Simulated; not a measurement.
# The stack of 1T-ZrS2 under 1T-CaCl2, shifted by a third of the diagonal between two gates, part 2 of 2

How do the bands of the stack of 1T-ZrS2 under 1T-CaCl2, shifted by a third of the diagonal follow a displacement field between two gates?

Plane-wave DFT, PBEsol-D3(BJ), built-in PAW.

So far, gap along the path (eV): 1.35 in steps 3, 4, 5, 6 and 7.

### 8. Gated layer, displacement field -1.81 V/nm

Input file input.yaml:

```yaml
crystal:
  lattice:
    - [3.7266698523, 0.0, 0.0]
    - [-1.8633349261, 3.2273907636, 0.0]
    - [0.0, 0.0, 48.1452260034]
  atoms:
    - { symbol: S, position: [0.6666666667, 0.3333333333, 0.4091786795] }
    - { symbol: Zr, position: [0.0, 0.0, 0.4382068166] }
    - { symbol: S, position: [0.3333333333, 0.6666666667, 0.4671443071] }
    - { symbol: Cl, position: [0.0, 0.0, 0.5265345666] }
    - { symbol: Ca, position: [0.3333333333, 0.6666666667, 0.5585674753] }
    - { symbol: Cl, position: [0.6666666667, 0.3333333333, 0.5908213205] }
  periodic: [true, true, false]
  symmetry: { detect: true }
kpoints:
  mp_grid: { grid: [24, 24, 1] }
  band_path:
    path: [[0, 0, 0], [0.5, 0, 0], [0.33333333, 0.33333333, 0], [0, 0, 0]]
    npoints: 16
hamiltonian:
  xc: pbesol
  dispersion: d3bj
scf:
  occupations: { method: fermi_dirac, width: 0.05 }
  convergence: { dr2_threshold: 1.0e-10 }
output:
  forces: true
  eigenvalues: true
  dos: { projected: true, e_range: [-3, 3], de: 0.01 }
  write_potential: true
  write_density: true
  volumetric_format: npy
  elf: true
external_charges:
  - { charge: 0, barrier: 10, axis: 3, height: 32.945, sigma: 0.25 }
  - { charge: 0.012027, axis: 3, height: 34.445, sigma: 0.5 }
  - { charge: 0, barrier: 10, axis: 3, height: 15.2, sigma: 0.25 }
  - { charge: -0.012027, axis: 3, height: 13.7, sigma: 0.5 }
```

Run with:

```sh
> dft run input.yaml --threads 4 --pin off --max-ram 6144MiB --backend cpu --events-out ev --progress --plain --runs-dir out
```

Run time: 42 s. Hardware: 4 threads of Intel Xeon Platinum 8488C (Sapphire Rapids), shared host; peak memory 1.4 GiB; 2.8 min of CPU time.

The gap, the smaller of path and mesh, is 1.345 eV.

### 9. The series together

This step: plane-wave DFT, PBEsol-D3(BJ), built-in PAW; response to a displacement field between two gates.

The potential behind each gate is read from every run and counted from the uncharged case.

Numbers from this step:

```yaml
electrostatic_distance_between_the_gates: 12.15 Å
geometric_distance_between_the_gates: 20.75 Å
```

Electron's potential behind the upper gate less behind the lower, less the value without field. The step of the electron's potential energy between the gates by displacement field D/eps0:

```
displacement field D/eps0 (V/nm)  step of the electron's potential energy between the gates (eV)
                           -1.81                                                           -2.20
                            0.00                                                               0
                            0.90                                                            1.10
                            1.81                                                            2.20
                            2.71                                                            3.30
                            3.62                                                            4.40
```

The smaller of the gaps on the path and on the k-mesh, counted as 0 under 0.03 eV. Table of gap by displacement field D/eps0:

```
displacement field D/eps0 (V/nm)  gap (eV)
                           -1.81      1.34
                            0.00      1.35
                            0.90      1.35
                            1.81      1.35
                            2.71      1.35
                            3.62      1.35
```

By hand: 3.62 V/nm over the 20.75 Å between the sheets would give 7.51 V in vacuum; the run has 4.40 V, as over 12.15 Å.

### 10. A changed input

This step: plane-wave DFT, PBEsol-D3(BJ), built-in PAW.

A run with a changed input: it repeats the earlier run at 0.905 V/nm with basis.ecutwfc to 350 eV, scf.occupations.width from 0.05 removed, scf.occupations.method from fermi_dirac to tetrahedron_uncorrected and scf.eigensolver.kind to davidson.

input.yaml, the sections that differ from step 8:

```yaml
scf:
  occupations: { method: tetrahedron_uncorrected }
  convergence: { dr2_threshold: 1.0e-10 }
  eigensolver: { kind: davidson }
output:
  forces: true
  eigenvalues: true
  write_potential: true
  write_density: true
  volumetric_format: npy
external_charges:
  - { charge: 0, barrier: 10, axis: 3, height: 32.945, sigma: 0.25 }
  - { charge: -0.006014, axis: 3, height: 34.445, sigma: 0.5 }
  - { charge: 0, barrier: 10, axis: 3, height: 15.2, sigma: 0.25 }
  - { charge: 0.006014, axis: 3, height: 13.7, sigma: 0.5 }
basis:
  ecutwfc: "350 eV"
# crystal, kpoints, hamiltonian: as in step 8
```

Wall time 25 s (4 threads); peak memory 1 GiB; 100 s of CPU time.

```csv
quantity,this run,earlier run,difference
gap along the path (eV),1.346,1.347,-8.2e-4
smallest direct gap along the path (eV),1.657,1.658,-0.0011
"potential beyond the upper barrier and gate, less the barrier, from the Fermi level (eV)",7.142,6.490,0.65
```

What moves beyond 0.01 in its unit (for the dipole 0.5 % and 5e-5 e·Å): potential beyond the upper barrier and gate, less the barrier, from the Fermi level (+0.652 eV).

The change shows in the results, which are not taken further.

### 11. A changed input

An input spoilt on purpose, to show how the run answers: it repeats the earlier run at 0.905 V/nm with basis.ecutwfc to 80 eV, and scf.max_iter set to 75.

input.yaml: that of step 10 with these lines changed.

```diff
@@ -23,5 +23,5 @@
 scf:
-  occupations: { method: tetrahedron_uncorrected }
+  occupations: { method: fermi_dirac, width: 0.05 }
   convergence: { dr2_threshold: 1.0e-10 }
-  eigensolver: { kind: davidson }
+  max_iter: 75
 output:
@@ -38,2 +38,2 @@
 basis:
-  ecutwfc: "350 eV"
+  ecutwfc: "80 eV"
```

Run time: 4.7 s. Hardware: 4 threads; peak memory 0.45 GiB.

```
                                                                                quantity  this run  earlier run  difference
                                                                 gap along the path (eV)     1.811        1.347        0.46
                                                 smallest direct gap along the path (eV)     2.275        1.658        0.62
potential beyond the upper barrier and gate, less the barrier, from the Fermi level (eV)     8.287        6.490         1.8
```

What moves beyond 0.01 in its unit (for the dipole 0.5 % and 5e-5 e·Å): potential beyond the upper barrier and gate, less the barrier, from the Fermi level (+1.8 eV), smallest direct gap along the path (+0.616 eV) and gap along the path (+0.464 eV).

The fault (a cutoff far too low) shows in the results, which are not taken further.

### 12. Summary of results

* gap with uncharged gates: 1.35 eV
* electrostatic distance between the gates: 12.2 Å
* geometric distance between the gates: 20.7 Å
* gap at 3.62 V/nm: 1.35 eV

**Reading.** The gap goes from 1.35 to 1.35 eV at 3.6 V/nm. The layers screen the field: the voltage is that of a vacuum gap 8.6 Å narrower than the real distance. The gates are charged sheets behind model barriers, not atoms. Gaps are the smaller of those on the path and on the mesh; band edges between these points would make them smaller still. Spin-orbit coupling is left out. With this functional, D3(BJ) tends to leave the relaxed cell short of measured lattice constants, by some per cent.

[Logs are printed without paths, hosts, clocks, repeated set-up lines and the standing remarks that a program may print on its own settings, such as how far it seeks lower states.]

[Hosts, paths, dates, database ids (printed as entryN), source tags and the programs' standing remarks are cut or masked in the printed files.]

[Maps of the electrostatic potential energy from the program leave out the sawtooth potential of an applied field or a dipole correction, so their vacuum need not be flat; planar profiles and work functions include it.]
